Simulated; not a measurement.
# Calculated records

```cif
data_si2wn4
_symmetry_space_group_name_H-M 'P 1'
_symmetry_Int_Tables_number 1
_cell_length_a 2.8898
_cell_length_b 2.8898
_cell_length_c 25.0769
_cell_angle_alpha 90.000
_cell_angle_beta 90.000
_cell_angle_gamma 120.000
_cell_volume 181.36
loop_
_atom_site_label
_atom_site_type_symbol
_atom_site_fract_x
_atom_site_fract_y
_atom_site_fract_z
_atom_site_occupancy
N1 N 0.00000 0.00000 0.35890 1
Si2 Si 0.33333 0.66667 0.37975 1
N3 N 0.33333 0.66667 0.44960 1
W4 W 0.00000 0.00000 0.50000 1
N5 N 0.33333 0.66667 0.55040 1
Si6 Si 0.33333 0.66667 0.62025 1
N7 N 0.00000 0.00000 0.64110 1
_calc_subject 'WSi2N4 monolayer in a perpendicular field'
_calc_method 'plane-wave DFT, PBE-D3(BJ), built-in PAW (and 1 further level or step)'
_calc_program 'unnamed code'
_calc_settings_of_one_run 'cutoff 420 eV, 18×18×1 k-mesh, smearing width 0.02585 eV, 1 layers, stack WSi2N4 monolayer'
_calc_cost '4 runs, 2.9 min in all on 2 threads of Arm Neoverse V2, shared host (the runs of this entry)'
_calc_notes 'The program’s warnings: xc potential rough in thin density. Semilocal functionals give gaps that are too small, and excitons are not included. Spin-orbit coupling is left out, which matters for the bands of elements this heavy. The outer anions sit over the metal atoms, one of several polytypes of such layers and not the lowest for every compound.'
_calc_gap_without_field '2.43 eV'
_calc_ionisation_energy_upper_face '5.34 eV'
_calc_electron_affinity_upper_face '2.91 eV'
_calc_equivalent_conductor_thickness_atoms_held '7.84 Å'
```

[Logs are printed without paths, hosts, clocks, repeated set-up lines and the standing remarks that a program may print on its own settings, such as how far it seeks lower states.]

[Hosts, paths, dates, database ids (printed as entryN), source tags and the programs' standing remarks are cut or masked in the printed files.]

[Maps of the electrostatic potential energy from the program leave out the sawtooth potential of an applied field or a dipole correction, so their vacuum need not be flat; planar profiles and work functions include it.]
